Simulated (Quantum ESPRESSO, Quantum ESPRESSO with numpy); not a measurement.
Entries from a set of simulations; values are calculated unless marked as measured.

```cif
data_csh
_symmetry_space_group_name_H-M 'F-43m'
_symmetry_Int_Tables_number 216
_cell_length_a 6.9948
_cell_length_b 6.9948
_cell_length_c 6.9948
_cell_angle_alpha 90.000
_cell_angle_beta 90.000
_cell_angle_gamma 90.000
_cell_volume 342.24
loop_
_atom_site_label
_atom_site_type_symbol
_atom_site_symmetry_multiplicity
_atom_site_Wyckoff_symbol
_atom_site_fract_x
_atom_site_fract_y
_atom_site_fract_z
_atom_site_occupancy
Cs1 Cs 4 a 0.00000 0.00000 0.00000 1
H1 H 4 d 0.25000 0.25000 0.75000 1
_calc_subject 'CsH (invented, zincblende type): band edges, effective masses and transport'
_calc_method 'DFT PBE, scalar-relativistic, plane waves, GBRV ultrasoft pseudopotentials'
_calc_program 'Quantum ESPRESSO 7.5 and Quantum ESPRESSO with numpy post-processing'
_calc_settings_of_one_run 'cutoff 40 Ry, 6×6×6 k-mesh, fixed occupations, SCF threshold 1.00e-11 Ry'
_calc_cost '6 runs, 90 s in all on 4 MPI ranks of Arm Neoverse V1, shared host (the runs of this entry)'
_calc_notes 'The structure was built from a prototype and need not be the compound’s stable phase. Semilocal functionals usually give gaps that are too small, and light masses that are too light along with them. Spin–orbit coupling is left out, which can shift and split bands of the heavier elements. The structure was built on a prototype and is not known to exist; its stability against other structures was not tested.'
_calc_gap '2.874 eV, indirect'
_calc_valence_band_maximum 'W'
_calc_conduction_band_minimum 'X'
_calc_electron_masses_m '0.694, 0.694, 3.14'
_calc_electron_valleys '3'
_calc_hole_masses_m '2.88, 2.88, 8.14'
_calc_hole_valleys '6'
_calc_seebeck_coefficient_at_300_k_n_type_1e19_cm_minus3_x_y_z '-420, -420, -420 µV/K'
_calc_seebeck_coefficient_at_300_k_p_type_1e19_cm_minus3_x_y_z '621, 621, 621 µV/K'
```

[Launcher and loader lines and one remark on files are left out of these logs.]

[Logs are printed without paths, hosts, clocks, repeated set-up lines and the standing remarks that a program may print on its own settings, such as how far it seeks lower states.]

[Hosts, paths, dates, database ids (printed as entryN), source tags and the programs' standing remarks are cut or masked in the printed files.]
